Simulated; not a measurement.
# The potential step between two gates: antimonene under In2Se2, AB

Two oppositely charged gates put a neutral stack in a displacement field D. The voltage between them is D/ε₀ times an electrical distance, shorter than the real one because the stack screens.

Set-up. Plane waves with PAW datasets (the program's set soft_2), PBE-D3(BJ); isolated slab, charged sheets 6 Å from the outer atoms behind model barriers, atoms held. Voltages count from the uncharged case.

| run | D/ε₀ (V/nm) | step in an electron's potential, upper less lower gate (eV) |
| --- | --- | --- |
| run 1 | 0.000 | 0.000 |
| run 2 | 0.543 | 0.553 |
| run 3 | 1.086 | 1.106 |
| run 4 | 2.171 | 2.212 |
| run 5 | 4.343 | ? |

**Question.** What value belongs in the row marked “?”, and how far can the other rows tell?

A least-squares line through the 4 rows shown has slope 1.0189 and intercept −0.0002; no row lies more than 0.001 eV off it. The size of the slope, 1.019 nm, is the electrical distance; the sheets are 2.206 nm apart, and screening reaches beyond the outer atoms. At 4.343 it gives 1.0189 × 4.343 + (−0.0002) = 4.425 eV, beyond the rows fitted. Rounding and scatter of the rows alone allow about ±0.003 eV there.

The run itself gives 4.425 eV: a miss of 0.000 eV, or 0.0 % of the value. Screening stays linear to within 1 % over this range.

**Limits.** The gates are model sheets, not atoms. Spin-orbit coupling is left out, which changes the bands of elements this heavy.

Wall times in the study that this comes from, which may hold more runs than are used here (PBE-D3(BJ), InSbSe, 6 atoms, cutoff 420 eV), all on 8 threads of Arm Neoverse V2, shared host:

| run | k-mesh | runs | wall time |
| --- | --- | --- | --- |
| cell relaxation | 12×12×1 | 1 | 71 s |
| SCF, bands and DOS | 42×42×1 | 3 | 2.8 min each |
| SCF and bands | 42×42×1 | 2 | 2.7 to 2.9 min each |
